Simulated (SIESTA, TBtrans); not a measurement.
# 8 layers of Ni in Cu(100), on the host's in-plane sites (relaxed at zero bias, lead layers held): electron transport, part 4 of 4

Which level of theory is enough for the transmission of 8 layers of Ni in Cu(100), on the host's in-plane sites (relaxed at zero bias, lead layers held)? The current runs along the third cell vector; the first and last atoms are layers of the leads.

SIESTA 5.4.2 and TBtrans 5.4.2; PBE, numerical atomic orbitals (DZP), PseudoDojo norm-conserving files converted to PSML; other levels are named step by step (the session's first sound run).

So far, conductance (G₀): step 5 (T(E) at 0 V, case PBE, DZP, periodic) 0.656.

In doubt: a PseudoDojo file used here is known to give poor structures and forces (step 7), which bears on pressures, cells, forces and phonons.

## 7. T(E) at 0 V, case basis SZP

This step: PBE, numerical atomic orbitals (SZP), PseudoDojo norm-conserving files converted to PSML; Hamiltonian of the periodic cell between leads' self-energies (TBtrans 5.4.2).

TBT.fdf

```
TS.Voltage 0 eV
TBT.HS DEV.TSHS
%block TBT.k
  20 0 0 0.0
  0 20 0 0.0
  0 0 1 0.0
%endblock TBT.k
%block TBT.Contour.line
  from -1.02 eV to 1.02 eV
  delta 0.04 eV
  method mid-rule
%endblock TBT.Contour.line
TBT.T.Bulk true
TBT.DOS.Gf true
TBT.T.Eig 0
TBT.Elecs.Eta 0.0001 eV
%include DEV.fdf
```

Command:

```console
> OMP_NUM_THREADS=1 mpirun -n 4 tbtrans TBT.fdf > szp.tbt0.out
```

The program printed:

```text
[set-up: chosen lines alone; mixer, timer, moment and ruler lines and repeats of a warning are left out throughout]
                           *  WELCOME TO TBtrans  *
reinit: Reading from file TBT.fdf
reinit: System Label: DEV
tbt: Number of transport k-points = 202
tbt: Electronic temperature (reference)             =  300.0000 K
tbt: No applied bias
tbt:           >> Electrodes <<
tbt: >> Left
tbt:   Chemical shift                               =    0.000000 eV
tbt:   Electronic temperature                       =  300.000000 K
[...]
Left principal cell is perfect!
 Right principal cell is perfect!
Region (12): [A]-device
  [ 5 -- 16 ]
  [ 1 -- 4 ]
  [ 5 -- 8 ]
  [ 17 -- 20 ]
  [ 13 -- 16 ]
Region (4): [TRI] device region
tbt: [memory] sum of electrode and sparse: 4.275 MB
tbt: Estimated file size of DEV.TBT_UP.nc: 10.346 MB
[...]
Currents (ensure entire Fermi function window):
Left -> Right, V [V] / I [A]:  0.00000     V /  0.00000     A
Left -> Right, V [V] / P [W]:  0.00000     V /  0.00000     W
[...]
tbt: Estimated file size of DEV.TBT_DN.nc: 10.346 MB
[...]
Currents (ensure entire Fermi function window):
Left -> Right, V [V] / I [A]:  0.00000     V /  0.00000     A
Left -> Right, V [V] / P [W]:  0.00000     V /  0.00000     W
```

Elapsed: 1.7 min, on 4 MPI ranks of Arm Neoverse V1, shared host; peak memory 0.26 GiB.

This step gave:

```yaml
transmission_of_spin_up: 0.8086
transmission_of_spin_down: 0.5626
open_channels_spin_up: 0.9121
open_channels_spin_down: 0.9121
conductance: 0.6735 G₀
conductance_per_area: 7.88e14 S/m²
thermopower: -4.866 μV/K
```

Each spin. The transmission by energy, zero at the Fermi level:

| energy (eV) | up | down |
| --- | --- | --- |
| -1.000 | 0.260 | 0.235 |
| -0.960 | 0.266 | 0.239 |
| -0.880 | 0.374 | 0.190 |
| -0.840 | 0.396 | 0.284 |
| -0.800 | 0.479 | 0.283 |
| -0.720 | 0.544 | 0.225 |
| -0.680 | 0.565 | 0.260 |
| -0.640 | 0.516 | 0.257 |
| -0.560 | 0.608 | 0.208 |
| -0.520 | 0.616 | 0.255 |
| -0.440 | 0.692 | 0.293 |
| -0.400 | 0.721 | 0.343 |
| -0.360 | 0.732 | 0.313 |
| -0.280 | 0.738 | 0.381 |
| -0.240 | 0.739 | 0.437 |
| -0.200 | 0.739 | 0.477 |
| -0.120 | 0.745 | 0.468 |
| -0.080 | 0.766 | 0.519 |
| -0.040 | 0.767 | 0.521 |
| 0.000 | 0.809 | 0.563 |
| 0.040 | 0.846 | 0.528 |
| 0.080 | 0.860 | 0.538 |
| 0.120 | 0.862 | 0.610 |
| 0.200 | 0.861 | 0.603 |
| 0.240 | 0.862 | 0.666 |
| 0.280 | 0.863 | 0.689 |
| 0.360 | 0.866 | 0.754 |
| 0.400 | 0.870 | 0.725 |
| 0.440 | 0.872 | 0.737 |
| 0.520 | 0.875 | 0.767 |
| 0.560 | 0.875 | 0.778 |
| 0.640 | 0.860 | 0.800 |
| 0.680 | 0.863 | 0.826 |
| 0.720 | 0.874 | 0.840 |
| 0.800 | 0.870 | 0.820 |
| 0.840 | 0.877 | 0.821 |
| 0.880 | 0.884 | 0.822 |
| 0.960 | 0.910 | 0.825 |
| 1.000 | 0.913 | 0.826 |

The conductance is 0.673 G0, 2.6 % over that of the case PBE, DZP, periodic. By hand: Mott's formula S = −(π²k²T/3e) d ln T/dE has the factor 7.33 µV/K × eV at 300 K; T(−0.05 eV) = 1.287 and T(+0.05 eV) = 1.380 give a slope of 0.694 per eV and S ≈ -5.09 µV/K, against -4.87 from the full integral. Per area that is a resistance of 0.00127 Ω µm².

## 8. Levels compared

This step: transmission of one junction over levels of basis, functional and code, with cost (SIESTA post-processed).

The levels are set side by side. They share one geometry, unless a row names other leads, so they differ by the settings that each row names.

Times from shared hosts. Ladder, by row:

| level | program | T at E_F, sum over listed spins | conductance (G0) | r.m.s. of T(E) from the first row | core-minutes, all zero-bias steps |
| --- | --- | --- | --- | --- | --- |
| PBE, DZP, periodic | TBtrans | 1.324 | 0.6563 | 0 | 65.04 |
| basis SZP | TBtrans | 1.371 | 0.6735 | 0.05376 | 35.99 |

1e-10 stands for smaller values and for energies where a level's lead has no channel. The transmission by energy, zero at the Fermi level:

| energy (eV) | PBE, DZP, periodic | basis SZP |
| --- | --- | --- |
| -1.000 | 0.566 | 0.495 |
| -0.920 | 0.623 | 0.641 |
| -0.800 | 0.818 | 0.762 |
| -0.720 | 0.763 | 0.769 |
| -0.600 | 0.913 | 0.812 |
| -0.520 | 0.913 | 0.872 |
| -0.440 | 0.988 | 0.985 |
| -0.320 | 1.13 | 1.06 |
| -0.240 | 1.23 | 1.18 |
| -0.160 | 1.24 | 1.19 |
| -0.040 | 1.30 | 1.29 |
| 0.000 | 1.32 | 1.37 |
| 0.040 | 1.31 | 1.37 |
| 0.160 | 1.39 | 1.45 |
| 0.240 | 1.50 | 1.53 |
| 0.320 | 1.55 | 1.59 |
| 0.440 | 1.58 | 1.61 |
| 0.520 | 1.59 | 1.64 |
| 0.600 | 1.60 | 1.66 |
| 0.720 | 1.62 | 1.71 |
| 0.800 | 1.63 | 1.69 |
| 0.920 | 1.67 | 1.73 |
| 1.000 | 1.68 | 1.74 |

## 9. What came out

| Quantity | Value |
| --- | --- |
| conductance, PBE, DZP, periodic | 0.656 G₀ |
| conductance, basis SZP | 0.673 G₀ |
| largest force component left on a free atom in the relaxation shown, at its settings | 0.0970 eV/Å |

The conductance is 0.656 G0 by PBE, DZP, periodic and spans 0.656 (PBE, DZP, periodic) to 0.673 G0 (basis SZP) over the 2 levels of the ladder counted here; side tests aren't counted. So the choice hardly matters here. In the case PBE, DZP, periodic the junction passes 73 % of what the lead's channels allow. Its spin polarisation (up − down)/(up + down) at the Fermi level is 12 %, and it runs from 12 to 17 % within 0.08 eV. Among rungs that give a conductance the cost spans 36 to 65 core-minutes on shared hosts, where costs within about 30 % count as alike and the number of cycles enters too; among the ladder's rungs the cheapest within 10 % of the conductance by PBE, DZP, periodic is basis SZP, a match at the Fermi level that need not hold over the whole curve. The transverse mesh and the energy step were not refined, so the conductance is not shown to be converged. The join to the bulk electrodes is poor in 1 of the transmission runs shown, as the density of states beside them shows, so differences of a few per cent between cases aren't significant. The film keeps the host's in-plane lattice and layer stacking, a strained phase that need not be stable. Of the session's 8 records, 1 is not shown: repeated electrode runs and relaxations, cycles of the same form as earlier ones, some side tests of settings, or summaries that rest on unsound runs.

[Logs are printed without paths, hosts, clocks, repeated set-up lines and the standing remarks that a program may print on its own settings, such as how far it seeks lower states.]

[Hosts, paths, dates, database ids (printed as entryN), source tags and the programs' standing remarks are cut or masked in the printed files.]

[The hand estimate by Mott's formula is printed only where it lies within 25 % of the full integral.]
